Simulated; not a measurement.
**H6PbCBr3N (CH3NH3PbBr3): band gap by G0W0 on PBEsol**

How far does one-shot GW move the PBEsol gap of H6PbCBr3N (CH3NH3PbBr3)?

Program: an electronic-structure code. Level of theory: PBEsol, then G0W0 on it, plane waves, PAW. Results are calculated unless marked as measured.

The structure was built from a prototype and need not be the compound's stable phase.

### Step 1. The structure

The cell holds 12 atoms: 1 C, 1 N, 6 H, 1 Pb and 3 Br. Cell: a = 5.822 Å, b = 5.940 Å, c = 5.756 Å, α = 90.0°, β = 90.0°, γ = 89.4°.

Structure file:

```cif
data_structure
_symmetry_space_group_name_H-M 'P1'
_symmetry_Int_Tables_number 1
_cell_length_a 5.7564
_cell_length_b 5.8218
_cell_length_c 5.9398
_cell_angle_alpha 90.649
_cell_angle_beta 90.048
_cell_angle_gamma 90.037
_cell_volume 199.05
loop_
_atom_site_label
_atom_site_type_symbol
_atom_site_symmetry_multiplicity
_atom_site_Wyckoff_symbol
_atom_site_fract_x
_atom_site_fract_y
_atom_site_fract_z
_atom_site_occupancy
C1 C 1 a 0.00020 0.90475 0.04624 1
N1 N 1 a 0.99977 0.13285 0.93993 1
H1 H 1 a 0.00100 0.92875 0.22983 1
H2 H 1 a 0.14687 0.22830 0.98529 1
H3 H 1 a 0.15670 0.81098 0.99301 1
H4 H 1 a 0.99900 0.12387 0.76509 1
H5 H 1 a 0.84325 0.81076 0.99404 1
H6 H 1 a 0.85311 0.22816 0.98618 1
Pb1 Pb 1 a 0.50001 0.48510 0.50964 1
Br1 Br 1 a 0.00000 0.41955 0.45507 1
Br2 Br 1 a 0.50025 0.44086 0.01338 1
Br3 Br 1 a 0.50013 0.97599 0.58309 1
```

The structure was relaxed with PBEsol-D3(BJ). The runs that relaxed it are not among those shown. Spin-orbit coupling is left out unless a step names it. The default PAW set here is soft_2. Its files were made with PBE.

### Step 2. The PBEsol band structure

Levels along a band path and on the mesh show where this functional puts the band edges.

This step: DFT, PBEsol, plane waves, PAW.

input.yaml

```yaml
crystal:
  lattice:
    - [5.8217007782, 0.0333224089, 0.001878272]
    - [0.0333224089, 5.9397387748, -0.0024448972]
    - [0.001878272, -0.0024448972, 5.7563862504]
  atoms:
    - { symbol: C, position: [0.904754525, 0.9537580978, 0.9997996185] }
    - { symbol: "N", position: [0.1328530087, 0.0600692973, 0.0002298244] }
    - { symbol: H, position: [0.9287482693, 0.7701697465, 0.9989957668] }
    - { symbol: H, position: [0.2283001502, 1.0147136115, 0.8531324717] }
    - { symbol: H, position: [0.8109783471, 0.0069867529, 0.8432958432] }
    - { symbol: H, position: [0.1238728213, 0.2349113359, 0.0009987833] }
    - { symbol: H, position: [0.8107593714, 0.0059563642, 0.1567481887] }
    - { symbol: H, position: [0.228161022, 1.0138165528, 0.1468863364] }
    - { symbol: Pb, position: [0.4850996231, 0.4903567489, 0.4999852211] }
    - { symbol: Br, position: [0.4195502469, 0.5449258427, 4.9489e-06] }
    - { symbol: Br, position: [0.4408554398, -0.0133764983, 0.4997478357] }
    - { symbol: Br, position: [-0.0240141387, 0.4169056427, 0.4998727218] }
kpoints:
  mp_grid: { grid: [4, 4, 4] }
  band_path:
    path:
      - [[0.0, 0.0, 0.0], [0.5, 0.0, 0.0], [0.5, 0.5, 0.0], [0.0, 0.0, 0.0], [0.5, 0.5, 0.5], [0.5, 0.0, 0.0]]
      - [[0.5, 0.5, 0.0], [0.5, 0.5, 0.5]]
    npoints: 10
hamiltonian:
  xc: pbesol
scf:
  occupations: { method: fermi_dirac, width: 0.02 }
  n_extra_bands: 8
output:
  eigenvalues: true
  write_density: true
  write_potential: true
  elf: true
  volumetric_format: npy
```

Started as:

```console
$ dft run input.yaml --threads 3 --pin off --max-ram 92160MiB --backend cuda --events-out ev --progress --plain --runs-dir out --devices 1 --max-vram 13GiB  # rebuilt from the run's record
```

Numbers of over 12 decimals in the logs are rounded to 6 here.

The log of the run:

```text
scf.n_extra_bands = 8 over 25 filled bands (N_el = 50.0): the run solves 33 bands
GPUs: using 1 of 1 available (devices: 1).
Engine: dft, x86_64-unknown-linux-gnu
Pseudopotentials: kind: paw
Pseudopotential: C, paw, valence charge 4, recommended cutoff 420 eV (normal), C.paw
Pseudopotential: N, paw, valence charge 5, recommended cutoff 420 eV (normal), N.paw
Pseudopotential: H, paw, valence charge 1, recommended cutoff 420 eV (normal), H.paw
Pseudopotential: Pb, paw, valence charge 14, recommended cutoff 420 eV (normal), Pb.paw
Pseudopotential: Br, paw, valence charge 7, recommended cutoff 420 eV (normal), Br.paw
Functional definition: PBEsol
  exchange = pbesol_x
  correlation = pbesol_c
device memory: the entry about to start is reckoned to put 3.2 GiB on a device that reports 72.3 GiB free (of which the cap on the GPU budget leaves the run 13.0 GiB)
GPU FFT provider: cuFFT
GPU libraries: cuBLAS 13.8.2, cuFFT 12.4.0, cuSOLVER 12.3.4
Crystal: 12 atoms, lattice volume = 199.046 Å³
Basis set: ecut = 420 eV, 3881 PW (Γ)
Bands: 33, of which v1, the nominal top of the filled ones, is band 25 counted from 1 (24 counted from 0)
Symmetry: 1 space group operations
Space group: P1 (ITA 1), of the structure as read, at distance tolerance 5.8e-5 Å
k-points: 36 of 64 (time reversal used)
Non-local potential: C, projectors of the file, l = 0: 2, l = 1: 2, l = 2: 1
Non-local potential: N, projectors of the file, l = 0: 2, l = 1: 2, l = 2: 1
Non-local potential: H, projectors of the file, l = 0: 2, l = 1: 1
Non-local potential: Pb, projectors of the file, l = 0: 2, l = 1: 2, l = 2: 2, l = 3: 2
Non-local potential: Br, projectors of the file, l = 0: 2, l = 1: 2, l = 2: 2
PAW form: soft (Blöchl's): semilocal exchange-correlation on the pseudo side does not see the compensation charge
PAW frozen core: C, regenerated for the run's functional, and the local potential with it (the file was generated under x = pbe(κ = 0.804, μ = 0.219515), c = pbe(β = 0.066725))
PAW frozen core: N, regenerated for the run's functional, and the local potential with it (the file was generated under x = pbe(κ = 0.804, μ = 0.219515), c = pbe(β = 0.066725))
PAW frozen core: Pb, regenerated for the run's functional, and the local potential with it (the file was generated under x = pbe(κ = 0.804, μ = 0.219515), c = pbe(β = 0.066725))
PAW frozen core: Br, regenerated for the run's functional, and the local potential with it (the file was generated under x = pbe(κ = 0.804, μ = 0.219515), c = pbe(β = 0.066725))
PAW one-centre angular grid: C, 110 points (default); XC on 64 Gauss nodes
PAW one-centre angular grid: N, 110 points (default); XC on 64 Gauss nodes
PAW one-centre angular grid: H, 110 points (default); XC on 64 Gauss nodes
PAW one-centre angular grid: Pb, 590 points (default); XC on 64 Gauss nodes
PAW one-centre angular grid: Br, 110 points (default); XC on 64 Gauss nodes
Initial density: superposition of atomic densities (neutral atoms: chi_scale 0, normalization atom), corrected by the library's trained network
Initial wavefunctions: pseudopotential atomic-orbital guess
GPU buffer pool allocated for 64000 grid points (all kernels)
GPU transforms: local potential and band sums: pruned to the plane-wave sphere, on 40×40×40
Functional: x = pbesol(κ = 0.804, μ = 0.123457), c = pbesol(β = 0.046)
SCF iter   1: F=—  HF=-20689.632482 eV  |F-HF|=—  |Δ(HF+E_count)|=         —  Δρ=3.52e-3  dr2=1.80e-2  ethr=1.77e-3  ⟨swp⟩=8.8  Hψ=6583  notcnv=0  defer=3
preconditioner: auto → Resta (q_TF=auto, 2.167 Å⁻¹)  ε∞=2.8  [insulator: Δε(μ)=1.999 eV  Ē_g=13.532 eV  σ=0.020 eV  W_gap=1.00  n_scr=30 (ndim 8)  ℏωp=18.2 eV  f_vac=0.081  D(μ)=0.00/eV (n_scr^D=0)  ε∞_Penn≈2.8]
SCF iter   2: F=—  HF=-20689.632196 eV  |F-HF|=—  |Δ(HF+E_count)|=   2.86e-4  Δρ=1.59e-3  dr2=4.00e-3  ethr=3.61e-5  ⟨swp⟩=2.4  Hψ=2442  notcnv=0  defer=96
SCF iter   3: F=—  HF=-20689.632340 eV  |F-HF|=—  |Δ(HF+E_count)|=   1.44e-4  Δρ=4.78e-4  dr2=4.50e-4  ethr=8.00e-6  ⟨swp⟩=2.0  Hψ=1910  notcnv=0  defer=96
SCF iter   4: F=—  HF=-20689.632418 eV  |F-HF|=—  |Δ(HF+E_count)|=   7.77e-5  Δρ=1.31e-4  dr2=3.64e-5  ethr=9.00e-7  ⟨swp⟩=2.0  Hψ=1810  notcnv=0  defer=96
SCF iter   5: F=—  HF=-20689.632373 eV  |F-HF|=—  |Δ(HF+E_count)|=   4.46e-5  Δρ=4.73e-5  dr2=4.27e-6  ethr=7.27e-8  ⟨swp⟩=2.0  Hψ=1992  notcnv=0  defer=96
SCF iter   6: F=—  HF=-20689.632377 eV  |F-HF|=—  |Δ(HF+E_count)|=   3.97e-6  Δρ=1.32e-5  dr2=5.13e-7  ethr=8.54e-9  ⟨swp⟩=2.0  Hψ=1991  notcnv=0  defer=96
SCF iter   7: F=-20689.632378 eV  HF=-20689.632378 eV  |F-HF|=4.27e-8  |Δ(HF+E_count)|=   1.09e-6  Δρ=4.23e-6  dr2=4.67e-8  ethr=2.00e-10  ⟨swp⟩=9.8  Hψ=4763  notcnv=0
SCF 1 converged in 7 iterations: F = -20689.632378 eV  dr2 = 4.67e-8
  greatest PAW one-centre occupation: 0.982 electrons in one spin orbital (limit 2), on the Pb atom at site 8 (counted from 0), in its partial waves of l = 2
device memory: the entry about to start is reckoned to put 2.2 GiB on a device that reports 71.6 GiB free (of which the cap on the GPU budget leaves the run 13.0 GiB)
NSCF: frozen V_eff on 62 k-points
SCF converged after 7 iterations
Free energy (F): -20689.632378 eV
Harris-Foulkes:  -20689.632378 eV  (|F-HF|=4.27e-8)
Internal energy: -20689.632378 eV  (E = F + TS)
E sigma→0 (E₀):  -20689.632378 eV
Fermi energy:    3.719422 eV
--- Per-component energies (eV) ---
  E_band       = -300.791045
  E_kinetic    = 992.206534
  E_local      = -2980.353806  (includes V_loc(G=0)·N_el)
  E_nonlocal   = 647.110316
  E_hartree    = 1041.915517
  E_xc         = -1163.052487
  E_vxc        = -647.051465  (∫ρ·V_xc dr)
  E_paw        = -17083.407340  (= ΣΔE_a)
  E_vpaw       = -396.529180  (= ΣTr[D̂ρ^β])
  E_aug_tail   = -0.007462  (compensation charges beyond the density's cutoff)
  E_ewald      = -2144.431778
  E_core_change = 0.388127  (= ΣΔE_core)
  E_smearing   = -0.000000  (= −TS)
  E_closure    = -0.000000  (closes the sum)
  Σ components = -20689.632378   (vs F -20689.632378, Δ=0.00e0)
--- Band table (eV; the first three rows and the last of 36) ---
  k-point 0: bands = [... 21 lower, 0.8959, 0.9607, 1.1636, 1.2544, 6.4981, 7.5793, 7.7715, 8.0262, ... 4 higher]
  k-point 1: bands = [... 21 lower, 0.8714, 0.9761, 1.1842, 1.3025, 6.8280, 7.1343, 7.5493, 8.1341, ... 4 higher]
  k-point 2: bands = [... 21 lower, 0.9658, 1.1005, 1.1953, 1.7076, 5.7505, 7.4186, 8.0511, 8.0652, ... 4 higher]
  k-point 35: bands = [... 21 lower, 1.0960, 1.4429, 1.4446, 2.7197, 4.7228, 4.7575, 5.0398, 7.8733, ... 4 higher]
```

It took 15 s on 1 × NVIDIA H100 80GB HBM3 (shared by 6 runs) with 3 threads of AMD EPYC 7R13 (Zen 3), shared host; peak memory 1 GiB; 7.2 s of CPU time.

This step gave:

```yaml
filled_bands: 25
gap: 1.995 eV
valence_top_at: R
conduction_bottom_at: k = (0.500, 0.500, 0.450)
least_direct_gap: 2.003 eV
```

Over mesh and path the gap is 1.995 eV, from k = (0.500, 0.500, 0.500) to k = (0.500, 0.500, 0.450). The least direct gap found is 2.003 eV, at k = (0.500, 0.500, 0.500). On the 4×4×4 mesh alone the same run gives 2.003 eV, so that mesh misses an edge of PBEsol: 2.003 − 1.995 = +0.008 eV.

The electronic bands at the labelled points (eV, zero at the top of the highest nominally filled band):

```tsv
point	band 22	band 23	band 24	band 25	band 26	band 27	band 28	band 29
Γ	-1.82	-1.76	-1.56	-1.47	3.78	4.86	5.05	5.31
halfway	-1.82	-1.65	-1.64	-1.40	3.94	4.44	4.93	5.12
X	-1.81	-1.75	-1.55	-0.87	2.96	4.27	4.86	5.17
halfway	-1.86	-1.77	-1.37	-0.79	2.69	3.91	4.74	4.86
M	-1.80	-1.79	-1.22	-0.57	2.44	2.53	4.87	5.25
halfway	-1.81	-1.66	-1.56	-1.29	3.74	4.11	4.55	4.93
Γ	-1.82	-1.76	-1.56	-1.47	3.78	4.86	5.05	5.31
halfway	-1.87	-1.62	-1.44	-1.22	3.51	3.73	4.26	5.06
R	-1.62	-1.28	-1.28	0.00	2.00	2.04	2.32	5.15
halfway	-1.72	-1.56	-1.35	-0.65	2.43	3.57	4.03	5.23
X	-1.81	-1.75	-1.55	-0.87	2.96	4.27	4.86	5.17
jump to M	-1.80	-1.79	-1.22	-0.57	2.44	2.53	4.87	5.25
halfway	-1.66	-1.49	-1.25	-0.41	2.18	2.27	3.77	5.34
R	-1.62	-1.28	-1.28	0.00	2.00	2.04	2.32	5.15
```

Valence density in the ab plane at fractional z = 0.000, with atoms of C and N and H and Br within 0.2 Å of it. It is the smooth field of the valence electrons, not physical close to the nuclei.

Values in e/Å³, 16 rows by 16 columns, each cell a mean:
```
1.3 1.2 1.2 0.8 0.4 0.1 0.0 0.0 0.0 0.0 0.0 0.1 0.5 1.3 1.8 1.6
0.8 0.4 0.3 0.2 0.1 0.1 0.0 0.0 0.0 0.0 0.0 0.1 0.3 1.0 1.8 1.7
0.6 0.2 0.1 0.1 0.1 0.1 0.1 0.1 0.0 0.0 0.0 0.1 0.2 0.6 1.6 1.6
0.4 0.1 0.0 0.1 0.1 0.2 0.2 0.2 0.2 0.1 0.0 0.0 0.1 0.4 1.2 1.5
0.2 0.1 0.0 0.1 0.2 0.5 0.7 0.7 0.5 0.2 0.1 0.0 0.1 0.1 0.4 0.5
0.1 0.0 0.1 0.2 0.5 1.0 1.1 1.1 1.0 0.5 0.2 0.1 0.0 0.0 0.1 0.1
0.0 0.0 0.1 0.3 0.7 1.1 0.5 0.5 1.1 0.7 0.2 0.1 0.0 0.0 0.0 0.0
0.0 0.0 0.1 0.3 0.8 1.1 0.5 0.5 1.1 0.7 0.2 0.1 0.0 0.0 0.0 0.0
0.0 0.0 0.1 0.2 0.5 1.0 1.1 1.1 1.0 0.5 0.2 0.1 0.0 0.0 0.0 0.0
0.0 0.0 0.1 0.1 0.3 0.5 0.7 0.7 0.5 0.2 0.1 0.0 0.0 0.0 0.0 0.0
0.1 0.2 0.2 0.1 0.1 0.2 0.2 0.2 0.2 0.1 0.0 0.0 0.0 0.0 0.0 0.0
0.2 0.7 1.0 0.4 0.1 0.1 0.1 0.1 0.1 0.0 0.0 0.0 0.0 0.0 0.0 0.0
0.4 1.3 1.9 0.8 0.2 0.1 0.0 0.0 0.0 0.0 0.0 0.0 0.0 0.0 0.0 0.1
0.7 2.1 2.9 1.6 0.4 0.1 0.0 0.0 0.0 0.0 0.0 0.0 0.1 0.1 0.2 0.3
1.4 3.1 3.6 2.5 0.8 0.2 0.0 0.0 0.0 0.0 0.0 0.1 0.3 0.5 0.7 0.7
1.8 2.9 3.2 2.3 0.8 0.2 0.0 0.0 0.0 0.0 0.0 0.2 0.5 1.2 1.5 1.4
```
Columns run along a (5.8 Å), rows up along b (5.9 Å). Atoms in or near the plane, at fractional coordinates: C at (0.90, 0.95), N at (0.13, 0.06), H at (0.93, 0.77), H at (0.12, 0.23), Br at (0.42, 0.54).

Electrostatic potential energy in the ab plane at fractional z = 0.000, with atoms of C and N and H and Br within 0.2 Å of it. With pseudopotentials it is smooth inside the atoms' cores, unlike the true potential.

Ten even steps from '_' (-68 eV) to '@' (8 eV), each cell a mean:
```
**##**%%@@@@@@@@@@@@@@@@%%--____
##@@@@@@@@@@@@@@@@@@@@@@@@**::--
%%@@@@@@@@@@@@@@@@@@@@@@@@%%**++
%%@@@@@@@@@@@@@@@@@@@@@@@@@@++--
@@@@@@@@@@%%####@@@@@@@@@@@@%%##
@@@@@@@@%%++::::++%%@@@@@@@@@@@@
@@@@@@@@##..____::##@@@@@@@@@@@@
@@@@@@@@##..____..##@@@@@@@@@@@@
@@@@@@@@%%++....++%%@@@@@@@@@@@@
@@@@@@@@@@%%####%%@@@@@@@@@@@@@@
@@%%%%@@@@@@@@@@@@@@@@@@@@@@@@@@
@@**==%%@@@@@@@@@@@@@@@@@@@@@@@@
@@++--##@@@@@@@@@@@@@@@@@@@@@@@@
%%++--**%%@@@@@@@@@@@@@@@@@@@@@@
**..__--%%@@@@@@@@@@@@@@@@%%##%%
**::..==%%@@@@@@@@@@@@@@@@**::--
```
Columns run along a (5.8 Å; values clipped at the 3rd and 97th percentile), rows up along b (5.9 Å). Atoms in or near the plane, at fractional coordinates: C at (0.90, 0.95), N at (0.13, 0.06), H at (0.93, 0.77), H at (0.12, 0.23), Br at (0.42, 0.54).

(Continued in part 2 of 2.)

[Paths, hosts, dates, memory and timing lines, banners, echoed tables and standing remarks are left out of the program output.]

[Logs are printed without paths, hosts, clocks, repeated set-up lines and the standing remarks that a program may print on its own settings, such as how far it seeks lower states.]

[Runs of the session that timed out or met a known fault of the program may be left out.]

[Cells called generated may have been cut or substituted from an entry of the Crystallography Open Database or the Materials Project.]

[Hosts, paths, dates, database ids (printed as entryN), source tags and the programs' standing remarks are cut or masked in the printed files.]

[Where an RPA ε∞ is given, it is that of the G0W0 mesh and is not shown converged in it. Names of k-points follow the symmetry that the program found, which can be lower than the space group named. Band edges on a path are those of the sampled points; other points can move an edge, and change direct to indirect where valleys lie close.]

[Hybrid gaps are those of their k-mesh and are not shown converged in it.]
